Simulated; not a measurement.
# AgSb2 (built on the sites of a database entry of Sb2Au): phonon inputs changed

Which inputs matter for the phonons of AgSb2 (built on the sites of a database entry of Sb2Au), and which break the run?

Program: an electronic-structure code. Level of theory: DFT LDA, scalar-relativistic, plane waves, PAW. Results are calculated unless marked as measured.

Report form: the programs' logs are mostly left out.

The structure was built from a prototype and need not be the compound's stable phase.

**1. The starting structure**

It takes space group Fm-3m (No. 225, cubic). The conventional cell has a = 6.708 Å, b = 6.708 Å, c = 6.708 Å, α = 90.00°, β = 90.00°, γ = 90.00°. Nearest to Sb lie 4 Ag at 2.90 Å. Nearest to Ag lie 8 Sb at 2.90 Å. Farther neighbours are not listed.

Structure file:

```cif
data_structure
_symmetry_space_group_name_H-M 'P 1'
_symmetry_Int_Tables_number 1
_cell_length_a 4.7433
_cell_length_b 4.7433
_cell_length_c 4.7433
_cell_angle_alpha 60.000
_cell_angle_beta 60.000
_cell_angle_gamma 60.000
_cell_volume 75.46
loop_
_atom_site_label
_atom_site_type_symbol
_atom_site_fract_x
_atom_site_fract_y
_atom_site_fract_z
_atom_site_occupancy
Sb1 Sb 0.25000 0.25000 0.25000 1
Sb2 Sb 0.75000 0.75000 0.75000 1
Ag3 Ag 0.00000 0.00000 0.00000 1
```

**2. Modes at Γ**

The cell comes from relaxations at this level that are not shown. The zone centre comes first: it holds the modes that light can see, as far as symmetry allows. No field response is asked, since the mesh shows no gap.

input.yaml

```yaml
crystal:
  lattice:
    - [0.0, 3.354011377, 3.354011377]
    - [3.354011377, 0.0, 3.354011377]
    - [3.354011377, 3.354011377, 0.0]
  atoms:
    - { symbol: Sb, position: [0.25, 0.25, 0.25] }
    - { symbol: Sb, position: [0.75, 0.75, 0.75] }
    - { symbol: Ag, position: [0.0, 0.0, 0.0] }
kpoints:
  mp_grid: { grid: [10, 10, 10] }
hamiltonian:
  xc: lda
scf:
  occupations: { method: methfessel_paxton, width: 0.15 }
output:
  eigenvalues: true
phonons:
  method: dfpt
```

Run with:

```sh
dft run input.yaml --threads 4 --pin off --max-ram 7168MiB --backend cpu --events-out ev --progress --plain --runs-dir out
```

Wall time 20 s (4 threads of Arm Neoverse V1, shared host); peak memory 0.98 GiB.

Numbers from this step:

```yaml
volume_per_atom: 25.15 Å³
gap_on_the_k_mesh: 0 eV
sum_rule_residual_before_enforcement: 1.07e-4 eV/Å²
point_group: m-3m
highest_optical_mode_at_the_zone_centre_no_lo_to_term: 109.1 cm⁻¹
lowest_optical_zone_centre_mode: 82.1 cm⁻¹
```

Patterns of degenerate modes are one choice out of their space. The modes at Γ (shares of kinetic energy by element, %):

```tsv
mode	frequency (cm⁻¹)	symmetry	Sb %	Ag %
1	0.0	acoustic	69	31
2	0.0	acoustic	69	31
3	0.0	acoustic	69	31
4	82.1	T2g	100	0
5	82.1	T2g	100	0
6	82.1	T2g	100	0
7	109.1	T1u	31	69
8	109.1	T1u	31	69
9	109.1	T1u	31	69
```

Displacements in mode 4 (82.1 cm⁻¹), the largest set to 1:
```
Sb1 -1.00 -0.02  0.19
Sb2  1.00  0.02 -0.19
Ag3  0.00  0.00  0.00
```

Displacements in mode 9 (109.1 cm⁻¹), the largest set to 1:
```
Sb1 -0.44 -0.32  0.30
Sb2 -0.44 -0.32  0.30
Ag3  1.00  0.72 -0.69
```

Before it was imposed, the acoustic sum rule was missed by 1.1e-4 eV/Å². Small misses are needed for a sound result but don't prove that mesh and cutoff are converged. The lowest optical mode is real, 82.1 cm⁻¹.

**3. Response at finite wavevector**

Stability and thermal properties need the whole zone. Linear response on a 2×2×2 q mesh gives force constants as far as a supercell of that size would.

Changes to input.yaml since step 2:

```diff
@@ -19 +19,8 @@
   method: dfpt
+  qmesh: [2, 2, 2]
+  temperatures: { t_max: 1000, t_step: 50 }
+  qpath:
+    path:
+      - [[0.0, 0.0, 0.0], [0.5, 0.0, 0.5], [0.625, 0.25, 0.625]]
+      - [[0.375, 0.375, 0.75], [0.0, 0.0, 0.0], [0.5, 0.5, 0.5], [0.5, 0.25, 0.75], [0.5, 0.0, 0.5]]
+    npoints: 10
```

It took 95 s on 4 threads; peak memory 1.7 GiB.

Numbers from this step:

```yaml
sum_rule_residual_before_enforcement: 1.05e-4 eV/Å²
lowest_frequency_on_the_path: 0 cm⁻¹
highest_frequency_on_the_path_or_at_a_solved_wavevector: 125.1 cm⁻¹
mean_frequency: 82.7 cm⁻¹
debye_temperature_second_moment: 164 K
logarithmic_mean_frequency: 75.8 cm⁻¹
lowest_mode_on_the_q_mesh_acoustic_modes_at_gamma_apart: 33.29 cm⁻¹
zero_point_energy_per_atom: 15.38 meV
heat_capacity_at_300_k: 24.57 J/(mol atoms K)
vibrational_entropy_at_300_k: 50.38 J/(mol atoms K)
```

Frequencies (cm⁻¹) solved at each irreducible wavevector; negative means imaginary. Frequencies by wavevector, by row:

```tsv
q in reciprocal lattice units	star	mode 1	mode 2	mode 3	mode 4	mode 5	mode 6	mode 7	mode 8	mode 9
0 0 0	1	0	0	0	82.1	82.1	82.1	109.1	109.1	109.1
0 0 -0.5	4	33.3	33.3	62.2	84.8	84.8	111.7	122.7	125.1	125.1
0 -0.5 -0.5	3	38	38	65.2	65.2	78	93.1	108.8	111.4	111.4
```

Symmetry leaves 3 wavevectors to solve. The lowest mode among them, the acoustic zeros apart, lies at q = (0, 0, -0.5) and is real, 33.3 cm⁻¹.

**4. Test: SCF threshold 1e-05 eV**

The change under test: SCF threshold 1e-05 eV. Left out, the threshold of a response run is 1e-10 eV or tighter, since second derivatives need a tighter ground state than energies do; the typed value is looser. Against the base run the input also has a cap on SCF iterations.

Changes to input.yaml since step 3:

```diff
@@ -15,2 +15,4 @@
   occupations: { method: methfessel_paxton, width: 0.15 }
+  max_iter: 50
+  convergence: { dr2_threshold: 1.0e-05 }
 output:
```

The job ended after 68 s (4 threads; peak memory 1.7 GiB).

Residual by cycle:

cycle, log10 residual and a bar from the least value:
```
        1       -1.2 ##############################
        2       -1.9 #########################
        3       -2.9 ###################
        4       -4.4 ##########
        5       -5.8
```

The run was cut off at its time limit.

After 5 cycles the residual stands at 1.5e-6.

The program's message: “Warning: RAYON”

The fault put into the input: an SCF threshold too loose for phonons.

**5. Test: a typed displacement of 0.0005 Å**

The change under test: a typed displacement of 0.0005 Å. A short step drowns in force noise and a long one picks up anharmonic terms. Against the base run the input also has finite displacements, to which this key belongs, in place of linear response, in a 2×2×2 supercell.

Changes to input.yaml since step 4:

```diff
@@ -15,4 +15,2 @@
   occupations: { method: methfessel_paxton, width: 0.15 }
-  max_iter: 50
-  convergence: { dr2_threshold: 1.0e-05 }
 output:
@@ -20,4 +18,4 @@
 phonons:
-  method: dfpt
-  qmesh: [2, 2, 2]
+  method: fd
+  supercell: [2, 2, 2]
   temperatures: { t_max: 1000, t_step: 50 }
@@ -28 +26,2 @@
     npoints: 10
+  amplitude: 0.0005
```

Elapsed: 2 min, on 4 threads; peak memory 4 GiB.

The run was cut off at the time limit after its SCF cycle had converged; no result of it is taken.

The program's message: “Warning: RAYON”

**6. Test: symmetry off**

The change under test: symmetry off. The result should not change, only the cost. Against the base run the input also has no q mesh.

input.yaml, the sections that differ from step 5:

```yaml
crystal:
  lattice:
    - [0.0, 3.354011377, 3.354011377]
    - [3.354011377, 0.0, 3.354011377]
    - [3.354011377, 3.354011377, 0.0]
  atoms:
    - { symbol: Sb, position: [0.25, 0.25, 0.25] }
    - { symbol: Sb, position: [0.75, 0.75, 0.75] }
    - { symbol: Ag, position: [0.0, 0.0, 0.0] }
  symmetry: { detect: false }
phonons:
  method: dfpt
# kpoints, hamiltonian, scf, output: as in step 5
```

The job ended after 91 s (4 threads; peak memory 3.4 GiB).

The run was cut off at the time limit after its SCF cycle had converged; no result of it is taken.

The program's message: “Warning: RAYON”

**7. What came out**

| Property | Result |
| --- | --- |
| highest optical mode at the zone centre (no LO-TO term), base | 109 cm⁻¹ |
| lowest optical zone-centre mode, base | 82.1 cm⁻¹ |

In words: With SCF threshold 1e-05 eV the run was stopped at its time limit after 68 s, which says nothing on the setting. With a typed displacement of 0.0005 Å the run was stopped at its time limit after 121 s, which says nothing on the setting. With symmetry off the run was stopped at its time limit after 91 s, which says nothing on the setting. With no gap, or one that is small against the smearing, the frequencies hang on the k mesh and the smearing, most of all near Kohn anomalies. The phonon runs are without spin polarisation, although the cell has an odd electron count. Spin-orbit coupling is left out, which can matter for the heavy elements here. A phonon run warned that its eigensolver left some bands unconverged in a pass. The starting cell was built on a prototype and not taken from a measurement, so the phase need not exist. These are harmonic frequencies at zero temperature: anharmonic shifts, linewidths and thermal expansion are left out.

[Logs are printed without paths, hosts, clocks, repeated set-up lines and the standing remarks that a program may print on its own settings, such as how far it seeks lower states.]

[Hosts, paths, dates, database ids (printed as entryN), source tags and the programs' standing remarks are cut or masked in the printed files.]
